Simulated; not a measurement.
Entries from a set of simulations; values are calculated unless marked as measured.

```xyz
2
Lattice="0.000 3.297 3.297 3.297 0.000 3.297 3.297 3.297 0.000" Properties=species:S:1:pos:R:3 pbc="T T T" subject="Lattice dynamics of RbH (model cell, started as zinc blende)" method="DFT PBE, scalar-relativistic, plane waves, PAW; PAW set soft_1" program="unnamed code" settings_of_one_run="cutoff 420 eV, 8×8×8 k-mesh, 4×4×4 q-mesh, fixed occupations, PAW set soft 1" cost="5 runs, 66 s in all on 4 threads of Intel Xeon Platinum 8488C (Sapphire Rapids), shared host (the runs of this entry)" notes="The structure was built from a prototype and need not be the compound’s stable phase. The program’s warnings: phonon interpolation lacks quadrupole term. The program warns that the interpolation holds no quadrupole term, so branches close to Γ can be off in this crystal. The starting cell was built on a prototype and not taken from a measurement, so the phase need not exist. With the macroscopic field of the longitudinal modes the top of the zone-centre spectrum lies at 704 cm⁻¹, against 478 cm⁻¹ without it. Averaged over orientations, the strongest Raman line at 532 nm and 300 K is at 478 cm⁻¹, among the modes without the field; their longitudinal partners can be Raman active too. These are harmonic frequencies at zero temperature: anharmonic shifts, linewidths and thermal expansion are left out." space_group_after_relaxation_within_0p01_a="F-43m" volume_per_atom="35.8 Å³" gap_on_the_k_mesh="3.40 eV" highest_optical_mode_at_the_zone_centre_no_lo_to_term="478 cm⁻¹" top_of_the_zone_centre_spectrum_with_the_field="704 cm⁻¹" lowest_optical_zone_centre_mode="478 cm⁻¹" mean_high_frequency_dielectric_constant="2.37" mean_static_dielectric_constant="5.15" largest_born_charge_third_of_the_trace="0.959 e" lowest_mode_on_the_q_mesh_acoustic_modes_at_gamma_apart="19.7 cm⁻¹" highest_frequency_on_the_path_or_at_a_solved_wavevector="704 cm⁻¹" zero_point_energy_per_atom="56.0 meV" heat_capacity_at_300_k="19.6 J/(mol atoms K)" vibrational_entropy_at_300_k="34.5 J/(mol atoms K)" debye_temperature_second_moment="734 K" imaginary_modes_on_the_4x4x4_q_mesh="none"
Rb    0.000    0.000    0.000
H     1.649    1.649    1.649
```

[Logs are printed without paths, hosts, clocks, repeated set-up lines and the standing remarks that a program may print on its own settings, such as how far it seeks lower states.]

[Hosts, paths, dates, database ids (printed as entryN), source tags and the programs' standing remarks are cut or masked in the printed files.]
